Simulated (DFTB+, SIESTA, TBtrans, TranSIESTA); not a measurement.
## 4,4′-bipyridine between two Au chains (relaxed at zero bias, lead layers held): electron transport

Which level of theory is enough for the transmission of 4,4′-bipyridine between two Au chains (relaxed at zero bias, lead layers held)? The current runs along the third cell vector; the first and last atoms are layers of the leads.

Calculated with SIESTA 5.4.2, TranSIESTA 5.4.2, TBtrans 5.4.2, DFTB+ 25.1 and DFTB+ 25.1, with a numpy script; PBE, numerical atomic orbitals (DZP), PseudoDojo norm-conserving files converted to PSML; other levels are named step by step, in the first sound run; inputs show where later runs differ.

Most raw output is cut from this account.

### Step 1. The starting structure

The cell holds 30 atoms: 10 Au, 2 N, 8 H and 10 C. Cell: a = 10.335 Å, b = 9.000 Å, c = 34.528 Å, α = 90.0°, β = 90.0°, γ = 90.0°. Regions: left electrode layer, 3 atoms (3 Au); scattering region, 24 atoms (4 Au, 2 N, 8 H and 10 C); right electrode layer, 3 atoms (3 Au). Vacuum lies along a and b. The structure's axis is c.

### Step 2. Relaxation with the leads held

Contact distances set the coupling to the leads, so they are relaxed before any transport step; the lead layers are held so that they stay copies of the electrode cell.

Contents of RELAX.fdf:

```
SystemLabel RELAX
NumberOfAtoms 30
NumberOfSpecies 4
%block ChemicalSpeciesLabel
  1 79 Au
  2 7 N
  3 1 H
  4 6 C
%endblock ChemicalSpeciesLabel
LatticeConstant 1.0 Ang
%block LatticeVectors
  10.335102 0.000000 0.000000
  0.000000 9.000000 0.000000
  0.000000 0.000000 34.528061
%endblock LatticeVectors
AtomicCoordinatesFormat Ang
%block AtomicCoordinatesAndAtomicSpecies
  5.167551 4.500000 1.300000 1
  5.167551 4.500000 3.900000 1
  5.167551 4.500000 6.500000 1
  5.167551 4.500000 9.100000 1
  5.167551 4.500000 11.700000 1
  5.167550 4.500011 13.710000 2
  6.995822 5.444133 13.826315 3
  3.339280 3.555881 13.826332 3
  6.187819 5.024507 14.418887 4
  4.147279 3.975528 14.418895 4
  6.233792 5.045995 15.804376 4
  4.101302 3.954066 15.804384 4
  7.085096 5.495506 16.305452 3
  3.250000 3.504555 16.305465 3
  5.167547 4.500038 16.528780 4
  5.167552 4.500039 17.999281 4
  7.085099 3.504562 18.222593 3
  3.250005 5.495515 18.222611 3
  6.233798 3.954071 18.723675 4
  4.101307 5.045998 18.723686 4
  6.187822 3.975531 20.109165 4
  4.147282 5.024508 20.109175 4
  6.995819 3.555882 20.701729 3
  3.339280 5.444135 20.701747 3
  5.167552 4.500012 20.818061 2
  5.167551 4.500000 22.828061 1
  5.167551 4.500000 25.428061 1
  5.167551 4.500000 28.028061 1
  5.167551 4.500000 30.628061 1
  5.167551 4.500000 33.228061 1
%endblock AtomicCoordinatesAndAtomicSpecies
XC.Functional GGA
XC.Authors PBE
PAO.BasisSize DZP
PAO.EnergyShift 0.01 Ry
PAO.SplitNorm 0.15
Mesh.Cutoff 300 Ry
ElectronicTemperature 800 K
Spin non-polarized
MaxSCFIterations 100
SCF.MustConverge false
SCF.DM.Tolerance 0.0002
SCF.H.Tolerance 0.002 eV
SCF.Mixer.Method Pulay
SCF.Mixer.Weight 0.1
SCF.Mixer.History 10
WriteMullikenPop 1
%block kgrid.MonkhorstPack
  1 0 0 0.0
  0 1 0 0.0
  0 0 3 0.0
%endblock kgrid.MonkhorstPack
MD.TypeOfRun Broyden
MD.Steps 40
MD.MaxForceTol 0.05 eV/Ang
MD.MaxDispl 0.15 Ang
Geometry.Must.Converge false
WriteForces true
WriteMDXmol true
%block Geometry.Constraints
  atom [1 -- 3]
  atom [28 -- 30]
%endblock Geometry.Constraints
```

On the command line:

```
OMP_NUM_THREADS=1 mpirun -n 2 siesta RELAX.fdf > relax.out
```

It took 7.5 min on 2 MPI ranks of Intel Xeon Platinum 8175M at 2.50GHz (Skylake/Cascade Lake), shared host; peak memory 0.98 GiB.

Relaxation path:

```tsv
step	energy less that of the first step (eV)
1	0.0000
2	-0.1917
3	-0.2537
4	-0.3025
5	-0.3156
6	-0.3257
7	-0.3290
8	-0.3320
9	-0.3360
```

The atoms that moved most (Å):

```tsv
atom	dx	dy	dz	length
Au5	0.000	0.000	-0.085	0.085
Au26	0.000	0.000	0.085	0.085
H23	0.032	-0.018	0.053	0.065
H8	-0.032	-0.018	-0.053	0.065
H24	-0.032	0.018	0.053	0.065
H7	0.032	0.018	-0.053	0.065
C9	0.027	0.006	-0.028	0.039
C22	-0.027	0.006	0.028	0.039
```

The relaxed structure:

```xyz
30
Lattice="10.3351 0.0000 0.0000 0.0000 9.0000 0.0000 0.0000 0.0000 34.5281" Properties=species:S:1:pos:R:3
Au    5.1676    4.5000    1.3000
Au    5.1676    4.5000    3.9000
Au    5.1676    4.5000    6.5000
Au    5.1676    4.5000    9.0989
Au    5.1676    4.5000   11.6148
N     5.1675    4.5000   13.6943
H     7.0280    5.4623   13.7732
H     3.3071    3.5377   13.7732
C     6.2146    5.0307   14.3909
C     4.1205    3.9694   14.3909
C     6.2570    5.0392   15.7926
C     4.0781    3.9608   15.7926
H     7.1138    5.5047   16.3214
H     3.2213    3.4954   16.3214
C     5.1675    4.5000   16.5240
C     5.1676    4.5000   18.0040
H     7.1138    3.4954   18.2066
H     3.2213    5.5047   18.2067
C     6.2570    3.9608   18.7354
C     4.0781    5.0392   18.7355
C     6.2146    3.9694   20.1371
C     4.1205    5.0307   20.1371
H     7.0280    3.5377   20.7549
H     3.3071    5.4623   20.7549
N     5.1676    4.5000   20.8338
Au    5.1676    4.5000   22.9132
Au    5.1676    4.5000   25.4292
Au    5.1676    4.5000   28.0281
Au    5.1676    4.5000   30.6281
Au    5.1676    4.5000   33.2281
```

This step gave:

- free energy: -42615.4476 eV
- Fermi energy: -4.306 eV
- orbitals: 386
- largest force component on a free atom: 0.04171 eV/Å
- geometry steps: 10

The path lists 9 of the run's 10 geometries; the energy of the last one is missing from the table. From the first geometry to the last the energy changes by -0.338 eV.

### Step 3. The electrode

This step: PBE, numerical atomic orbitals (DZP), PseudoDojo norm-conserving files converted to PSML; periodic bulk run (SIESTA 5.4.2).

System of this step: principal layer of the lead. The cell holds 3 atoms: 3 Au. Cell: a = 10.335 Å, b = 9.000 Å, c = 7.800 Å, α = 90.0°, β = 90.0°, γ = 90.0°. Vacuum lies along a and b. The structure's axis is c.

The half-infinite leads enter through self-energies, which come from the Hamiltonian of one bulk principal layer. This run also gives the lead's Fermi level, to which the junction is matched.

Contents of ELEC.fdf:

```
SystemLabel ELEC
NumberOfAtoms 3
NumberOfSpecies 4
%block ChemicalSpeciesLabel
  1 79 Au
  2 7 N
  3 1 H
  4 6 C
%endblock ChemicalSpeciesLabel
LatticeConstant 1.0 Ang
%block LatticeVectors
  10.335102 0.000000 0.000000
  0.000000 9.000000 0.000000
  0.000000 0.000000 7.800000
%endblock LatticeVectors
AtomicCoordinatesFormat Ang
%block AtomicCoordinatesAndAtomicSpecies
  5.167551 4.500000 1.300000 1
  5.167551 4.500000 3.900000 1
  5.167551 4.500000 6.500000 1
%endblock AtomicCoordinatesAndAtomicSpecies
XC.Functional GGA
XC.Authors PBE
PAO.BasisSize DZP
PAO.EnergyShift 0.01 Ry
PAO.SplitNorm 0.15
Mesh.Cutoff 300 Ry
ElectronicTemperature 300 K
Spin non-polarized
MaxSCFIterations 200
SCF.MustConverge true
SCF.DM.Tolerance 0.0001
SCF.H.Tolerance 0.001 eV
SCF.Mixer.Method Pulay
SCF.Mixer.Weight 0.1
SCF.Mixer.History 10
WriteMullikenPop 1
%block kgrid.MonkhorstPack
  1 0 0 0.0
  0 1 0 0.0
  0 0 40 0.0
%endblock kgrid.MonkhorstPack
Diag.ParallelOverK true
TS.HS.Save true
TS.DE.Save true
```

On the command line:

```
OMP_NUM_THREADS=1 mpirun -n 2 siesta ELEC.fdf > dzp.lead.out
```

Run time: 14 s. Hardware: 2 MPI ranks; peak memory 0.49 GiB.

This step gave:

```yaml
free_energy: -12086.7073 eV
fermi_energy: -5.251 eV
orbitals: 57
largest_coupling_past_the_next_principal_layer: 0 eV
```

SIESTA lists orbital radii in bohr. The longest on the lead's atoms, 6.13 bohr, is 3.24 Å, so two such orbitals overlap up to 6.49 Å; the nearest atoms of layers two apart are 10.40 Å apart. The projectors of the pseudopotentials let the Hamiltonian reach a little farther than the overlap.

The open system couples each principal layer to its neighbours alone. The stored Hamiltonian has no element past the next layer.

### Step 4. The junction at zero bias, case PBE, DZP

This step: PBE, numerical atomic orbitals (DZP), PseudoDojo norm-conserving files converted to PSML; open system by non-equilibrium Green functions (TranSIESTA 5.4.2).

System of this step: 4,4′-bipyridine between two Au chains as built, then relaxed. The cell holds 30 atoms: 10 Au, 2 N, 8 H and 10 C. Cell: a = 10.335 Å, b = 9.000 Å, c = 34.528 Å, α = 90.0°, β = 90.0°, γ = 90.0°. Regions: left electrode layer, 3 atoms (3 Au); scattering region, 24 atoms (4 Au, 2 N, 8 H and 10 C); right electrode layer, 3 atoms (3 Au). Vacuum lies along a and b. The structure's axis is c.

Now the junction itself. A periodic cycle gives a start, then the density is found from Green functions with open boundaries, summed on a complex contour that starts below the deepest valence shell.

Contents of DEV.fdf:

```
SystemLabel DEV
NumberOfAtoms 30
NumberOfSpecies 4
%block ChemicalSpeciesLabel
  1 79 Au
  2 7 N
  3 1 H
  4 6 C
%endblock ChemicalSpeciesLabel
LatticeConstant 1.0 Ang
%block LatticeVectors
  10.335102 0.000000 0.000000
  0.000000 9.000000 0.000000
  0.000000 0.000000 34.528061
%endblock LatticeVectors
AtomicCoordinatesFormat Ang
%block AtomicCoordinatesAndAtomicSpecies
  5.167551 4.500000 1.300000 1
  5.167551 4.500000 3.900000 1
  5.167551 4.500000 6.500000 1
  5.167551 4.500000 9.098883 1
  5.167550 4.500000 11.614828 1
  5.167550 4.500010 13.694270 2
  7.027996 5.462335 13.773163 3
  3.307105 3.537682 13.773178 3
  6.214644 5.030663 14.390939 4
  4.120455 3.969371 14.390948 4
  6.256979 5.039214 15.792609 4
  4.078117 3.960846 15.792617 4
  7.113811 5.504686 16.321402 3
  3.221286 3.495380 16.321417 3
  5.167548 4.500037 16.524024 4
  5.167551 4.500038 18.004037 4
  7.113814 3.495384 18.206642 3
  3.221289 5.504691 18.206660 3
  6.256983 3.960849 18.735443 4
  4.078121 5.039218 18.735453 4
  6.214646 3.969373 20.137112 4
  4.120457 5.030665 20.137122 4
  7.027996 3.537684 20.754882 3
  3.307105 5.462338 20.754900 3
  5.167550 4.500011 20.833791 2
  5.167551 4.500000 22.913233 1
  5.167551 4.500000 25.429178 1
  5.167551 4.500000 28.028061 1
  5.167551 4.500000 30.628061 1
  5.167551 4.500000 33.228061 1
%endblock AtomicCoordinatesAndAtomicSpecies
XC.Functional GGA
XC.Authors PBE
PAO.BasisSize DZP
PAO.EnergyShift 0.01 Ry
PAO.SplitNorm 0.15
Mesh.Cutoff 300 Ry
ElectronicTemperature 300 K
Spin non-polarized
MaxSCFIterations 200
SCF.MustConverge true
SCF.DM.Tolerance 0.002
SCF.H.Tolerance 0.03 eV
TS.SCF.DM.Tolerance 0.0001
TS.SCF.H.Tolerance 2.205e-04 Ry
SCF.Mixer.Method Pulay
SCF.Mixer.Weight 0.1
SCF.Mixer.History 10
WriteMullikenPop 1
%block kgrid.MonkhorstPack
  1 0 0 0.0
  0 1 0 0.0
  0 0 5 0.0
%endblock kgrid.MonkhorstPack
%block TS.Elecs
  Left
  Right
%endblock TS.Elecs
%block TS.Elec.Left
  HS ELEC.TSHS
  DM-init bulk
  chemical-potential Left
  semi-inf-direction -A3
  electrode-position 1
  bulk true
  Eta 0.0001 eV
  Out-of-core true
  tbt.Out-of-core false
%endblock TS.Elec.Left
%block TS.Elec.Right
  HS ELEC.TSHS
  DM-init bulk
  chemical-potential Right
  semi-inf-direction +A3
  electrode-position end -1
  bulk true
  Eta 0.0001 eV
  Out-of-core true
  tbt.Out-of-core false
%endblock TS.Elec.Right
%block TS.ChemPots
  Left
  Right
%endblock TS.ChemPots
%block TS.ChemPot.Left
  mu V/2
  contour.eq
    begin
      C-Left
      T-Left
    end
%endblock TS.ChemPot.Left
%block TS.Contour.C-Left
  part circle
  from -130.0 eV + V/2 to -10 kT + V/2
  points 40
  method g-legendre
%endblock TS.Contour.C-Left
%block TS.Contour.T-Left
  part tail
  from prev to inf
  points 10
  method g-fermi
%endblock TS.Contour.T-Left
%block TS.ChemPot.Right
  mu -V/2
  contour.eq
    begin
      C-Right
      T-Right
    end
%endblock TS.ChemPot.Right
%block TS.Contour.C-Right
  part circle
  from -130.0 eV - V/2 to -10 kT - V/2
  points 40
  method g-legendre
%endblock TS.Contour.C-Right
%block TS.Contour.T-Right
  part tail
  from prev to inf
  points 10
  method g-fermi
%endblock TS.Contour.T-Right
TS.Elecs.Neglect.Principal true
TS.Contours.Eq.Pole 2.5 eV
%block TS.Contours.nEq
  neq
%endblock TS.Contours.nEq
%block TS.Contour.nEq.neq
  part line
  from -|V|/2 - 5 kT to |V|/2 + 5 kT
  delta 0.02 eV
  method mid-rule
%endblock TS.Contour.nEq.neq
SaveElectrostaticPotential true
DM.UseSaveDM true
SolutionMethod transiesta
TS.Voltage 0 eV
TS.SCF.dQ.Converge false
TS.Contours.nEq.Eta 0.005 eV
```

On the command line:

```
OMP_NUM_THREADS=1 mpirun -n 2 siesta DEV.fdf > dzp.scf0.out
```

Elapsed: 1.9 min, on 2 MPI ranks; peak memory 0.93 GiB.

Numbers from this step:

| Quantity | Value |
| --- | --- |
| orbitals | 386 |
| excess charge of the open region | -0.127 e |

The open region is not held to a fixed charge; it ends 0.13 electron under neutrality, which is much: levels can be shifted.

### Step 5. T(E) at 0 V, case PBE, DZP

This step: PBE, numerical atomic orbitals (DZP), PseudoDojo norm-conserving files converted to PSML; open system by non-equilibrium Green functions (TBtrans 5.4.2).

T(E) comes from the Green function of the saved Hamiltonian with both leads attached, energy by energy.

Contents of TBT.fdf:

```
TS.Voltage 0 eV
%block TBT.k
  1 0 0 0.0
  0 1 0 0.0
  0 0 1 0.0
%endblock TBT.k
%block TBT.Contour.line
  from -2.0125 eV to 2.0125 eV
  delta 0.025 eV
  method mid-rule
%endblock TBT.Contour.line
TBT.T.Bulk true
TBT.DOS.Gf true
TBT.T.Eig 3
TBT.Elecs.Eta 0.0001 eV
TBT.DOS.A true
TBT.Current.Orb true
%include DEV.fdf
```

On the command line:

```
OMP_NUM_THREADS=1 mpirun -n 2 tbtrans TBT.fdf > dzp.tbt0.out
```

Elapsed: 4.5 s, on 2 MPI ranks; peak memory 0.22 GiB.

Numbers from this step:

```yaml
transmission_at_the_fermi_level: 2.43e-5
open_channels_of_the_lead: 0.9996
conductance: 0.001197 G₀
thermopower: 229.5 μV/K
```

One spin. The transmission by energy, zero at the Fermi level:

```tsv
energy (eV)	transmission
-2.000	0.00980
-1.975	0.0291
-1.900	0.00967
-1.800	0.00950
-1.700	0.00986
-1.600	0.00978
-1.500	0.00890
-1.400	0.00869
-1.300	0.00882
-1.200	0.00909
-1.100	0.00947
-1.000	0.00998
-0.900	0.0106
-0.800	0.0113
-0.700	0.0121
-0.600	0.0130
-0.500	0.0138
-0.400	0.0144
-0.300	0.0144
-0.200	0.0129
-0.100	0.00848
0.000	2.4e-5
0.100	2.1e-5
0.200	1.7e-5
0.300	1.5e-5
0.400	1.4e-5
0.500	1.2e-5
0.600	1.2e-5
0.700	1.1e-5
0.800	1.1e-5
0.900	1.2e-5
1.000	1.4e-5
1.100	2.3e-5
1.200	7.7e-5
1.300	0.0332
1.400	5.6e-4
1.450	0.220
1.500	2.2e-4
1.600	1.8e-5
1.700	6.3e-6
1.800	3.2e-6
1.900	1.8e-6
2.000	9.6e-7
```

Mulliken DOS an atom, one spin over height of the atomic layer and energy from the Fermi level.

log10 of the mean of each cell in states/eV. Values, 12 rows by 12 columns:
```
-1.3 -1.2 -2.3 -2.7 -3.0 -3.5 -3.5 -3.0 -2.7 -2.3 -1.2 -1.3
-1.3 -1.1 -2.2 -1.7 -1.8 -2.7 -2.7 -1.8 -1.7 -2.2 -1.1 -1.3
-1.4 -1.1 -2.2 -1.7 -1.8 -2.6 -2.6 -1.8 -1.7 -2.2 -1.1 -1.4
-1.4 -1.0 -2.2 -2.7 -3.1 -3.5 -3.5 -3.1 -2.7 -2.2 -1.0 -1.4
-1.3 -1.0 -2.2 -2.7 -3.1 -3.4 -3.4 -3.1 -2.7 -2.2 -1.0 -1.3
-0.9 -0.9 -2.1 -2.7 -3.1 -3.5 -3.5 -3.1 -2.7 -2.1 -0.9 -0.9
 0.2 -0.6 -1.9 -2.0 -2.4 -2.4 -2.4 -2.4 -2.0 -1.9 -0.6  0.2
 0.3 -0.5 -1.9 -2.0 -2.4 -2.4 -2.4 -2.4 -2.0 -1.9 -0.5  0.3
 0.8 -0.3 -1.9 -2.0 -2.5 -2.4 -2.4 -2.5 -2.0 -1.9 -0.3  0.8
 0.2 -0.3 -2.2 -2.1 -2.6 -2.5 -2.5 -2.6 -2.1 -2.2 -0.3  0.2
-0.1  0.2 -1.9 -2.1 -2.4 -2.5 -2.5 -2.4 -2.1 -1.9  0.2 -0.1
-0.4  0.1 -1.5 -1.9 -2.1 -2.4 -2.4 -2.1 -1.9 -1.5  0.1 -0.4
```
Columns: height of the atomic layer (Å) from 9.10 to 25.4 (not evenly spaced); rows upwards: energy from the Fermi level (eV) from -2 to 2.

One spin. The open channels of the lead by energy, zero at the Fermi level:

```tsv
energy (eV)	open channels of the lead
-2.000	3.00
-1.900	3.00
-1.800	3.00
-1.700	3.00
-1.600	3.00
-1.500	3.00
-1.400	3.00
-1.300	3.00
-1.200	3.00
-1.100	4.99
-1.000	5.99
-0.900	5.99
-0.800	5.99
-0.700	4.00
-0.600	4.00
-0.500	4.00
-0.400	4.00
-0.300	4.00
-0.200	4.00
-0.100	3.00
0.000	1.000
0.100	1.000
0.200	1.000
0.300	1.000
0.400	1.000
0.500	1.000
0.600	1.000
0.700	1.000
0.800	1.000
0.900	1.000
1.000	1.000
1.100	1.000
1.200	1.000
1.300	1.000
1.400	1.000
1.500	1.000
1.600	1.000
1.700	1.000
1.800	1.000
1.900	1.000
2.000	1.000
```

Eigenchannel transmission against energy, zero at the Fermi level:

```tsv
energy (eV)	channel 1	channel 2	channel 3
-2.000	0.00977	1.7e-5	1.1e-5
-1.800	0.00896	5.3e-4	1.1e-5
-1.600	0.00859	0.00118	1.1e-5
-1.400	0.00863	5.1e-5	1.0e-5
-1.200	0.00908	1.0e-5	1.0e-7
-1.000	0.00995	1.4e-5	9.8e-6
-0.800	0.0113	1.6e-5	9.4e-6
-0.600	0.0130	1.1e-5	8.7e-6
-0.400	0.0144	1.3e-5	7.1e-6
-0.200	0.0129	1.6e-5	4.3e-6
0.000	2.4e-5	8.5e-9	1.4e-12
0.200	1.7e-5	2.6e-10	8.7e-15
0.400	1.4e-5	1.1e-7	1.4e-15
0.600	1.2e-5	2.0e-11	4.2e-16
0.800	1.1e-5	2.9e-12	1.8e-16
1.000	1.4e-5	1.2e-12	9.8e-17
1.200	7.7e-5	1.2e-12	6.4e-17
1.400	5.6e-4	1.2e-11	4.8e-17
1.600	1.8e-5	6.2e-13	4.0e-17
1.800	3.2e-6	6.8e-14	3.8e-17
2.000	9.6e-7	1.9e-14	4.0e-17
```

The conductance is 0.00120 G0. That is a thermal mean; T at the Fermi level itself gives 2.4e-5 G0. By hand: With G0 = 2e²/h = 77.48 µS, G = 0.00120 × 77.48 µS = 0.0927 µS, a resistance of 10.8 MΩ.

### Step 6. Self-consistent junction, 0 V, case basis SZP

This step: PBE, numerical atomic orbitals (SZP), PseudoDojo norm-conserving files converted to PSML; open system by non-equilibrium Green functions (TranSIESTA 5.4.2).

Changed here: basis SZP. A smaller basis is cheaper as a rule and a larger one more complete; the conductance shows what that is worth. The electrode was run again at this level first.

Changes to DEV.fdf since step 4:

```diff
@@ -50,3 +50,3 @@
 XC.Authors PBE
-PAO.BasisSize DZP
+PAO.BasisSize SZP
 PAO.EnergyShift 0.01 Ry
```

On the command line:

```
OMP_NUM_THREADS=1 mpirun -n 2 siesta DEV.fdf > szp.scf0.out
```

The job ended after 1.7 min (2 MPI ranks; peak memory 0.9 GiB).

Numbers from this step:

| Property | Result |
| --- | --- |
| orbitals | 270 |
| excess charge of the open region | -0.0796 e |

The open region is not held to a fixed charge; it ends 0.080 electron under neutrality, which can shift levels. The largest force on an atom between the electrode layers and over 3 Å from them is 2.6 eV/Å.

### Step 7. T(E) at 0 V, case basis SZP

This step: PBE, numerical atomic orbitals (SZP), PseudoDojo norm-conserving files converted to PSML; open system by non-equilibrium Green functions (TBtrans 5.4.2).

TBT.fdf is that of step 5.

On the command line:

```
OMP_NUM_THREADS=1 mpirun -n 2 tbtrans TBT.fdf > szp.tbt0.out
```

The job ended after 3.1 s (2 MPI ranks; peak memory 0.23 GiB).

One spin. Table of transmission by energy, zero at the Fermi level:

```tsv
energy (eV)	transmission
-2.000	0.0146
-1.900	0.0160
-1.800	0.0150
-1.700	0.0152
-1.600	0.0156
-1.500	0.0161
-1.400	0.0168
-1.300	0.0178
-1.200	0.0190
-1.100	0.0204
-1.000	0.0221
-0.900	0.0243
-0.800	0.0272
-0.700	0.0309
-0.600	0.0357
-0.500	0.0418
-0.400	0.0494
-0.300	0.0586
-0.200	0.0672
-0.150	0.0685
-0.100	0.0625
0.000	1.9e-5
0.100	1.4e-5
0.200	1.0e-5
0.300	8.6e-6
0.400	8.1e-6
0.500	9.0e-6
0.600	1.4e-5
0.700	5.7e-5
0.775	0.358
0.800	7.7e-4
0.900	5.7e-4
0.925	0.107
1.000	2.2e-5
1.100	3.5e-6
1.200	1.5e-6
1.300	7.8e-7
1.400	4.3e-7
1.500	2.1e-7
1.600	7.2e-8
1.700	4.7e-9
1.800	2.1e-8
1.900	1.4e-7
2.000	4.0e-7
```

The conductance is 0.00716 G0, 6.0 times that of the case PBE, DZP. That is a thermal mean; T at the Fermi level itself gives 1.9e-5 G0.

[end of part 1 of 2]

[Logs are printed without paths, hosts, clocks, repeated set-up lines and the standing remarks that a program may print on its own settings, such as how far it seeks lower states.]

[Hosts, paths, dates, database ids (printed as entryN), source tags and the programs' standing remarks are cut or masked in the printed files.]
